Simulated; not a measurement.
## Ionisation potential and electron affinity of HfS2/HfS2 (1T bilayer)

How far do hybrids and GW move each band edge of HfS2/HfS2 (1T bilayer) on an absolute scale?

Main program and level: unnamed code; density functionals and G0W0, plane waves, PAW, Coulomb interaction cut off across the vacuum.

## Step 1: Starting point

The cell holds 6 atoms: 2 Hf and 4 S. Its edges and angles: a = 3.569 Å, b = 3.569 Å, c = 41.200 Å, α = 90.0°, β = 90.0°, γ = 120.0°. Regions: layer 1 (HfS2), 3 atoms (1 Hf and 2 S); layer 2 (HfS2), 3 atoms (1 Hf and 2 S). Vacuum lies along c.

The structure was relaxed with PBEsol-D3(BJ). In the band run's own cell and settings the largest force is 0.07 eV/Å. The runs that relaxed it are not among those shown. Spin-orbit coupling is left out unless a step names it. The Coulomb interaction is cut off across the vacuum.

## Step 2: PBEsol, 6×6×1 mesh

Levels along a band path, at the cheap level, show where the edges lie and whether the meshes to come will hold them.

This step: DFT, PBEsol, plane waves, PAW; PAW set soft_1.

File input.yaml:

```yaml
crystal:
  lattice:
    - [3.5688678233, 0.0, 0.0]
    - [-1.7844339116, 3.0907301977, 0.0]
    - [0.0, 0.0, 41.2]
  atoms:
    - { symbol: Hf, position: [0.0, 0.0, 0.4258347697] }
    - { symbol: S, position: [0.3333333333, 0.6666666667, 0.4609932661] }
    - { symbol: S, position: [0.6666666667, 0.3333333333, 0.3905343352] }
    - { symbol: Hf, position: [0.6666666667, 0.3333333333, 0.5741652303] }
    - { symbol: S, position: [0.0, 0.0, 0.6094656648] }
    - { symbol: S, position: [0.3333333333, 0.6666666667, 0.5390067339] }
  periodic: [true, true, false]
kpoints:
  mp_grid: { grid: [6, 6, 1] }
  band_path:
    path:
      - [0, 0, 0]
      - [0.5, 0, 0]
      - [0.3333333333333, 0.3333333333333, 0]
      - [0, 0, 0]
    npoints: 10
hamiltonian:
  xc: pbesol
  pseudopotentials: { kind: paw, paw: { folder: soft_1 }, xc_functional: pbe }
scf:
  occupations: { method: fermi_dirac, width: 0.02 }
  n_extra_bands: 6
output:
  eigenvalues: true
  forces: true
  stress: true
  write_density: true
  write_potential: true
  elf: true
  volumetric_format: npy
```

Command:

```
dft run input.yaml --threads 8 --pin off --max-ram 17510MiB --backend cpu --events-out ev --progress --plain --runs-dir out
```

Numbers of over 12 decimals in the logs are rounded to 6 here.

The log of the run:

```text
scf.n_extra_bands = 6 over 38 filled bands (N_el = 76.0): the run solves 44 bands
Engine: dft, aarch64-unknown-linux-gnu
Pseudopotentials: kind: paw
Pseudopotential: Hf, paw, valence charge 26, recommended cutoff 420 eV (normal), soft_1/Hf.paw
Pseudopotential: S, paw, valence charge 6, recommended cutoff 420 eV (normal), soft_1/S.paw
Functional definition: PBEsol
  exchange = pbesol_x
  correlation = pbesol_c
Crystal: 6 atoms, lattice volume = 454.453 Å³
Basis set: ecut = 420 eV, 8759 PW (Γ), exchange–correlation on 48×48×576 points (8 copies of the dense FFT grid, shifted against one another)
Bands: 44, of which v1, the nominal top of the filled ones, is band 38 counted from 1 (37 counted from 0)
Symmetry: 12 space group operations
Space group: P-3m1 (ITA 164), of the structure as read, at distance tolerance 7.7e-5 Å
k-points: 7 of 36
Non-local potential: Hf, projectors of the file, l = 0: 3, l = 1: 2, l = 2: 2, l = 3: 3
Non-local potential: S, projectors of the file, l = 0: 2, l = 1: 2, l = 2: 1
PAW form: soft (Blöchl's): semilocal exchange-correlation on the pseudo side does not see the compensation charge
PAW frozen core: Hf, regenerated for the run's functional, and the local potential with it (the file was generated under x = pbe(κ = 0.804, μ = 0.219515), c = pbe(β = 0.066725))
PAW frozen core: S, regenerated for the run's functional, and the local potential with it (the file was generated under x = pbe(κ = 0.804, μ = 0.219515), c = pbe(β = 0.066725))
PAW one-centre angular grid: Hf, 590 points (default); XC on 64 Gauss nodes
PAW one-centre angular grid: S, 110 points (default); XC on 64 Gauss nodes
Initial density: superposition of atomic densities (neutral atoms: chi_scale 0, normalization atom)
Initial wavefunctions: pseudopotential atomic-orbital guess
Functional: x = pbesol(κ = 0.804, μ = 0.123457), c = pbesol(β = 0.046)
SCF iter   1: F=—  HF=-34748.141082 eV  |F-HF|=—  |Δ(HF+E_count)|=         —  Δρ=2.69e-2  dr2=4.90e0  ethr=3.10e-3  ⟨swp⟩=17.0  Hψ=2098  notcnv=0
preconditioner: auto → Resta (q_TF=auto, 2.025 Å⁻¹)  ε∞=2.5  [insulator: Δε(μ)=1.726 eV  Ē_g=10.946 eV  σ=0.020 eV  W_gap=1.00  n_scr=26 (ndim 8)  ℏωp=13.5 eV  f_vac=0.695  D(μ)=0.00/eV (n_scr^D=0)  ε∞_Penn≈2.5  vacuum switching on, ρ_ref=8.7e-3 e/Å³]
SCF iter   2: F=—  HF=-34746.696370 eV  |F-HF|=—  |Δ(HF+E_count)|=    1.44e0  Δρ=1.05e-2  dr2=5.65e-1  ethr=3.10e-3  ⟨swp⟩=4.3  Hψ=735  notcnv=0  defer=11
SCF iter   3: F=—  HF=-34746.578627 eV  |F-HF|=—  |Δ(HF+E_count)|=   1.18e-1  Δρ=5.08e-3  dr2=1.10e-1  ethr=7.43e-4  ⟨swp⟩=3.4  Hψ=717  notcnv=0  defer=11
SCF iter   4: F=—  HF=-34746.567688 eV  |F-HF|=—  |Δ(HF+E_count)|=   1.09e-2  Δρ=2.13e-3  dr2=1.41e-2  ethr=1.45e-4  ⟨swp⟩=3.6  Hψ=716  notcnv=0  defer=11
SCF iter   5: F=—  HF=-34746.570283 eV  |F-HF|=—  |Δ(HF+E_count)|=   2.59e-3  Δρ=5.97e-4  dr2=1.13e-2  ethr=1.85e-5  ⟨swp⟩=3.7  Hψ=724  notcnv=0  defer=11
SCF iter   6: F=—  HF=-34746.568993 eV  |F-HF|=—  |Δ(HF+E_count)|=   1.29e-3  Δρ=2.26e-4  dr2=9.31e-4  ethr=1.49e-5  ⟨swp⟩=3.1  Hψ=517  notcnv=0  defer=11
SCF iter   7: F=—  HF=-34746.568989 eV  |F-HF|=—  |Δ(HF+E_count)|=   4.45e-6  Δρ=1.18e-4  dr2=6.03e-5  ethr=1.23e-6  ⟨swp⟩=3.1  Hψ=694  notcnv=0  defer=11
SCF iter   8: F=—  HF=-34746.569179 eV  |F-HF|=—  |Δ(HF+E_count)|=   1.90e-4  Δρ=4.76e-5  dr2=1.40e-5  ethr=7.93e-8  ⟨swp⟩=3.0  Hψ=688  notcnv=0  defer=11
SCF iter   9: F=—  HF=-34746.569195 eV  |F-HF|=—  |Δ(HF+E_count)|=   1.67e-5  Δρ=9.29e-6  dr2=5.35e-7  ethr=1.84e-8  ⟨swp⟩=3.0  Hψ=685  notcnv=0  defer=11
SCF iter  10: F=-34746.569196 eV  HF=-34746.569196 eV  |F-HF|=8.33e-9  |Δ(HF+E_count)|=   3.52e-7  Δρ=3.04e-6  dr2=3.23e-8  ethr=1.32e-10  ⟨swp⟩=29.3  Hψ=3987  notcnv=0
SCF 1 converged in 10 iterations: F = -34746.569196 eV  dr2 = 3.23e-8
[...]
NSCF: frozen V_eff on 31 k-points
WARN: The input density's exchange-correlation potential varies sharply where the density is thin. Do not read a vacuum level from v_tot or v_xc, or from such a field of the output density. On a cell that repeats whose density bears no net charge and no dipole along the vacuum's axis use v_es (v_loc + v_h of the components); under efield.dipole_correction with no amplitude use v_es + v_field, which holds any external [...]
SCF converged after 10 iterations
Free energy (F): -34746.569196 eV
Harris-Foulkes:  -34746.569196 eV  (|F-HF|=8.33e-9)
Internal energy: -34746.569196 eV  (E = F + TS)
E sigma→0 (E₀):  -34746.569196 eV
Fermi energy:    -5.791691 eV
--- Per-component energies (eV) ---
  E_band       = -1574.397439
  E_kinetic    = 1236.323444
  E_local      = -332373.973014  (includes V_loc(G=0)·N_el)
  E_nonlocal   = 274.867554
  E_hartree    = 165146.425331
  E_xc         = -881.034478
  E_vxc        = -839.198009  (∫ρ·V_xc dr)
  E_paw        = -17523.439898  (= ΣΔE_a)
  E_vpaw       = -165.236524  (= ΣTr[D̂ρ^β])
  E_aug_tail   = 0.000174  (compensation charges beyond the density's cutoff)
  E_ewald      = 149371.511782
  E_core_change = 2.749910  (= ΣΔE_core)
  E_smearing   = -0.000000  (= −TS)
  E_closure    = -0.000000  (closes the sum)
  Σ components = -34746.569196   (vs F -34746.569196, Δ=0.00e0)
--- Forces (eV/Å), atoms counted from 1 ---
  atom   1  Hf     0.00000000    -0.00000000    -0.07222519
  atom   2  S      0.00000000    -0.00000000    -0.03219631
  atom   3  S     -0.00000000     0.00000000    -0.05508497
  atom   4  Hf    -0.00000000     0.00000000     0.07222519
  atom   5  S      0.00000000    -0.00000000     0.05508497
  atom   6  S     -0.00000000     0.00000000     0.03219631
  max |Σ_I F_I| component: 2.78e-17 eV/Å
--- 2D stress c σ (N/m, compression-positive) ---
        2.167857       0.000000       0.000000
        0.000000       2.167857       0.000000
        0.000000       0.000000       0.000000
  P = ½ c Tr σ = 2.1679 N/m
--- Band table (eV; the first three rows and the last of 7) ---
  k-point 0: bands = [... 34 lower, -6.3155, -6.3155, -6.2210, -6.2210, -4.3149, -4.3149, -4.3123, -4.3123, ... 2 higher]
  k-point 1: bands = [... 34 lower, -7.2364, -6.9465, -6.8673, -6.4659, -4.5115, -4.4441, -3.4941, -3.4619, ... 2 higher]
  k-point 2: bands = [... 34 lower, -7.5554, -7.4024, -7.3201, -6.9933, -5.1392, -4.9365, -2.5293, -2.4901, ... 2 higher]
  k-point 6: bands = [... 34 lower, -8.3003, -8.2135, -8.2135, -7.7334, -3.5042, -3.5042, -2.8704, -2.7034, ... 2 higher]
```

The job ended after 5 s (8 threads of Arm Neoverse V1, shared host; peak memory 1.2 GiB; 36 s of CPU time).

Reading the cycles: dr2 is the Hartree energy of the density residual (eV), the measure of convergence; HF is the Harris–Foulkes estimate of the energy, which meets the free energy F at convergence.

Numbers from this step:

```yaml
filled_bands: 38
gap: 0.8666 eV
valence_top_at: Γ
conduction_bottom_at: M
least_direct_gap: 1.738 eV
cell_height: 41.2 Å
thickness_between_outer_atoms: 9.020 Å
ionisation_potential_top_face: 6.221 eV
electron_affinity_top_face: 5.354 eV
```

The gap is indirect, with the least direct gap 0.87 eV higher.

Planar mean of the electrostatic potential energy against height above the sheet's middle:

height above the sheet's middle (Å), planar mean of the electrostatic potential energy (eV) and a bar from the least value:
```
       -8        0.0 ##############################
       -7        0.0 ##############################
       -6       -0.4 #############################
       -5       -7.9 ##############
       -4      -12.6 #####
       -3      -15.2 
       -2      -12.8 #####
       -1       -6.2 ##################
        0       -0.6 #############################
        1       -6.2 ##################
        2      -12.8 #####
        3      -15.2 
        4      -12.6 #####
        5       -7.9 ##############
        6       -0.4 #############################
        7        0.0 ##############################
        8        0.0 ##############################
```

## Step 3: HSE06, 6×6×1 mesh

HSE06 mixes in a quarter of exact exchange at short range. Exchange couples all pairs of k points, which makes a full band path dear, so levels are read on the mesh and at chosen points.

This step: DFT, HSE06, plane waves, PAW; PAW set soft_1.

input.yaml, as its differences from that of step 2:

```diff
@@ -17,12 +17,12 @@
     path:
-      - [0, 0, 0]
-      - [0.5, 0, 0]
-      - [0.3333333333333, 0.3333333333333, 0]
-      - [0, 0, 0]
-    npoints: 10
+      - [0.0, 0.0, 0.0]
+      - [0.5, 0.0, 0.0]
+      - [0.3333333333, 0.3333333333, 0.0]
+      - [0.25, 0.0, 0.0]
+    npoints: 1
 hamiltonian:
-  xc: pbesol
-  pseudopotentials: { kind: paw, paw: { folder: soft_1 }, xc_functional: pbe }
+  xc: hse06
+  pseudopotentials: { kind: paw, paw: { folder: soft_1 } }
 scf:
-  occupations: { method: fermi_dirac, width: 0.02 }
+  occupations: { method: fixed }
   n_extra_bands: 6
@@ -30,4 +30,2 @@
   eigenvalues: true
-  forces: true
-  stress: true
   write_density: true
```

The log of the run:

```text
[...]
davidson cushion auto → on  (no smearing: the cushion is to keep the highest requested band from converging to the state above it; pin scf.eigensolver.cushion to override)
Crystal: 6 atoms, lattice volume = 454.453 Å³
Basis set: ecut = 420 eV, 8759 PW (Γ)
Bands: 44, of which v1, the nominal top of the filled ones, is band 38 counted from 1 (37 counted from 0)
Symmetry: 12 space group operations
[...]
k-points: 7 of 36
[...]
iter 1 solved again at ethr=7.35e-3 eV; its pass at ethr=1.00e-1 eV (dr2=5.59e0 eV) is discarded
[...]
SCF iter   8: F=-35061.892938 eV  HF=-35061.892938 eV  |F-HF|=5.92e-7  |Δ(HF+E_count)|=   1.14e-4  Δρ=6.31e-5  dr2=1.22e-5  ethr=1.73e-6  ⟨swp⟩=3.0  Hψ=735  notcnv=0
SCF 1 stopped early in 8 iterations: F = -35061.892938 eV  dr2 = 1.22e-5
[...]
hybrid SCF converged: 2 outer / 12 inner (+8 warm-up), last move |dexx| = 3.49e-6 eV, tail = 2.65e-7 eV
Stability not checked: this state was not tested for a lower state beside it, because the functional holds exact exchange (a hybrid, or Hartree-Fock), whose exchange loop this test does not read (fock_operator; see scf.lower_state_search)
Free energy (F): -35065.198393 eV
Frozen-core exchange: fock
[...]
Internal energy: -35065.198393 eV  (E = F + TS)
E sigma→0 (E₀):  -35065.198393 eV
Fermi energy:    -6.868790 eV
[...]
--- Band table (eV; the first three rows and the last of 7) ---
  k-point 0: bands = [... 34 lower, -6.9679, -6.9679, -6.8688, -6.8688, -3.9255, -3.9255, -3.9217, -3.9217, ... 2 higher]
  k-point 1: bands = [... 34 lower, -7.9446, -7.6073, -7.5201, -7.1166, -4.1606, -4.0883, -3.0616, -3.0327, ... 2 higher]
  k-point 2: bands = [... 34 lower, -8.3060, -8.1557, -8.0674, -7.6799, -4.8436, -4.6442, -1.9768, -1.9336, ... 2 higher]
  k-point 6: bands = [... 34 lower, -9.1450, -9.0734, -9.0734, -8.5037, -3.0365, -3.0365, -2.3792, -2.1957, ... 2 higher]
  the weakly bound empty levels are not read free of the cell's end (exact_exchange)
```

Run time: 95 s. Hardware: 8 threads; peak memory 7.3 GiB; 11 min of CPU time.

Numbers from this step:

```
gap                             : 1.777 eV
valence top at                  : Γ
conduction bottom at            : M
least direct gap                : 2.723 eV
cell height                     : 41.2 Å
thickness between outer atoms   : 9.020 Å
ionisation potential (top face) : 6.869 eV
electron affinity (top face)    : 5.091 eV
exact-exchange fraction         : 0.25
```

The gap stands +0.91 eV against PBEsol.

## Step 4: G0W0@PBEsol, 308 bands, 6×6×1 mesh

G0W0 replaces the xc potential by the self-energy, built once from these orbitals. Only a window of levels is corrected, while the sums run over the empty bands that the input names. This step takes PAW set soft_1 files.

This step: G0W0 on PBEsol, plane waves, PAW; PAW set soft_1.

File input.yaml:

```yaml
crystal:
  lattice:
    - [3.5688678233, 0.0, 0.0]
    - [-1.7844339116, 3.0907301977, 0.0]
    - [0.0, 0.0, 41.2]
  atoms:
    - { symbol: Hf, position: [0.0, 0.0, 0.4258347697] }
    - { symbol: S, position: [0.3333333333, 0.6666666667, 0.4609932661] }
    - { symbol: S, position: [0.6666666667, 0.3333333333, 0.3905343352] }
    - { symbol: Hf, position: [0.6666666667, 0.3333333333, 0.5741652303] }
    - { symbol: S, position: [0.0, 0.0, 0.6094656648] }
    - { symbol: S, position: [0.3333333333, 0.6666666667, 0.5390067339] }
  periodic: [true, true, false]
kpoints:
  mp_grid: { grid: [6, 6, 1] }
hamiltonian:
  xc: pbesol
  pseudopotentials: { kind: paw, paw: { folder: soft_1 }, xc_functional: pbe }
scf:
  occupations: { method: fixed }
gw:
  n_empty_bands: 270
  ecut_chi: 41
  qp_bands: [v2, c2]
  qp_kpoints: band_edges
  screening: { model: contour_deformation }
```

The log of the run:

```text
[...]
Crystal: 6 atoms, lattice volume = 454.453 Å³
Basis set: ecut = 420 eV, 8759 PW (Γ)
Bands: 46, of which v1, the nominal top of the filled ones, is band 38 counted from 1 (37 counted from 0)
Symmetry: 12 space group operations
[...]
k-points: 7 of 36
[...]
1    40     -4.4439   -10.5919    -4.0375   -15.5580  0.7410    -3.4822    -3.5153  root
[...]
4    37     -7.2196   -18.2430     2.6101   -15.4064  0.7175    -7.4480    -7.4461  root
     4    38     -6.6528   -18.3220     2.3347   -15.8443  0.7286    -6.7964    -6.7958  root
     4    39     -4.0818   -10.4857    -4.2774   -15.6903  0.7337    -3.1205    -3.1546  root
     4    40     -3.9083   -10.5981    -4.3307   -15.8684  0.7305    -2.9313    -2.9687  root
[key lines of the parts left out:]
SCF converged after 11 iterations
Free energy (F): -34746.569323 eV
Fermi energy:    -6.220907 eV
```

Wall time 70 s (8 threads); peak memory 3.3 GiB; 8.7 min of CPU time.

Numbers from this step:

```yaml
bands_summed: 308
plane_waves_in_the_screening_matrix: 241
g0w0_gap_on_the_mesh: 1.795 eV
k_of_the_valence_top: 0, 0, 0
k_of_the_conduction_bottom: 0, -0.5, 0
starting_gap_on_the_mesh: 0.8666 eV
least_direct_g0w0_gap_on_the_computed_points: 2.855 eV
```

The gap on the mesh goes from 0.87 eV to 1.80 eV, a correction of +0.93 eV. Between the two edge states, bare exchange in place of the xc potential would open the gap by 6.52 eV, and correlation takes back 5.59 eV.

## Step 5: G0W0@PBEsol, 708 bands, 6×6×1 mesh

Bands and screening cutoff are moved together, since each hides the error of the other.

input.yaml, as its differences from that of step 4:

```diff
@@ -20,5 +20,6 @@
   occupations: { method: fixed }
+  convergence: { dr2_threshold: 1.0e-10 }
 gw:
-  n_empty_bands: 270
-  ecut_chi: 41
+  n_empty_bands: 670
+  ecut_chi: 75.0
   qp_bands: [v2, c2]
```

The log of the run:

```text
[...]
Crystal: 6 atoms, lattice volume = 454.453 Å³
Basis set: ecut = 420 eV, 8759 PW (Γ)
Bands: 46, of which v1, the nominal top of the filled ones, is band 38 counted from 1 (37 counted from 0)
Symmetry: 12 space group operations
[...]
k-points: 7 of 36
[...]
1    40     -4.4440   -10.5919    -4.2744   -15.5580  0.7352    -3.7351    -3.7522  root
[...]
4    37     -7.2196   -18.2430     2.3589   -15.4064  0.7097    -7.7062    -7.6972  root
     4    38     -6.6529   -18.3220     2.0585   -15.8443  0.7199    -7.0777    -7.0720  root
     4    39     -4.0819   -10.4857    -4.5157   -15.6903  0.7280    -3.3751    -3.3929  root
     4    40     -3.9083   -10.5981    -4.5744   -15.8684  0.7245    -3.1929    -3.2125  root
[key lines of the parts left out:]
SCF converged after 14 iterations
Free energy (F): -34746.569323 eV
Fermi energy:    -6.220928 eV
```

Elapsed: 5.7 min, on 8 threads; peak memory 9 GiB; 43 min of CPU time.

Numbers from this step:

```
bands summed                                 : 708
plane waves in the screening matrix          : 713
G0W0 gap on the mesh                         : 1.876 eV
k of the valence top                         : 0, 0, 0
k of the conduction bottom                   : 0, -0.5, 0
starting gap on the mesh                     : 0.8666 eV
least direct G0W0 gap on the computed points : 2.896 eV
```

Against the run with 6×6×1 mesh, 270 empty bands, screening to 41 eV, PAW set soft_1 files, the gap moves by +0.08 eV.

## Step 6: Edges on one scale

Energies in eV below the vacuum level of the top face. Times are wall times on 8 threads of Arm Neoverse V1, shared host, good to a factor of about two.

```tsv
level	mesh	ionisation potential	electron affinity	difference	time
PBEsol	6×6×1	6.22	5.35	0.87	5 s
HSE06	6×6×1	6.87	5.09	1.78	95 s
G0W0@PBEsol, 308 bands	6×6×1	6.33	4.53	1.80	70 s
G0W0@PBEsol, 708 bands	6×6×1	6.63	4.75	1.88	5.7 min
```

## Step 7: Summary of results

| Property | Result |
| --- | --- |
| PBEsol | IP 6.22 eV, EA 5.35 eV |
| HSE06 | IP 6.87 eV, EA 5.09 eV |
| G0W0@PBEsol, 708 bands (short of the band limit) | IP 6.63 eV, EA 4.75 eV |
| estimated G0W0 limit | IP 6.86 eV, EA 4.92 eV |
| known limits | not at the basis limit; coarse mesh for a sheet; no spin-orbit coupling |

In words: From 308 to 708 bands the ionisation potential grows by +0.30 eV while the gap changes by +0.08 eV. A line in one over the bands estimates limits of 6.86 eV and 4.92 eV. Against PBEsol, G0W0 at that limit moves the valence edge by −0.64 eV and the conduction edge by +0.43 eV. Absolute G0W0 levels, the valence edge above all, usually converge more slowly with bands than the gap, and all values hold for this one mesh. The mesh in the plane is coarse for a sheet; gap and any exciton binding can still move on denser ones. The many-body steps are scalar-relativistic: spin-orbit coupling is not in them.

[Paths, hosts, dates, memory and timing lines, banners, echoed tables and standing remarks are left out of the program output.]

[Logs are printed without paths, hosts, clocks, repeated set-up lines and the standing remarks that a program may print on its own settings, such as how far it seeks lower states.]

[Runs of the session that timed out or met a known fault of the program may be left out.]

[Cells called generated may have been cut or substituted from an entry of the Crystallography Open Database or the Materials Project.]

[Hosts, paths, dates, database ids (printed as entryN), source tags and the programs' standing remarks are cut or masked in the printed files.]
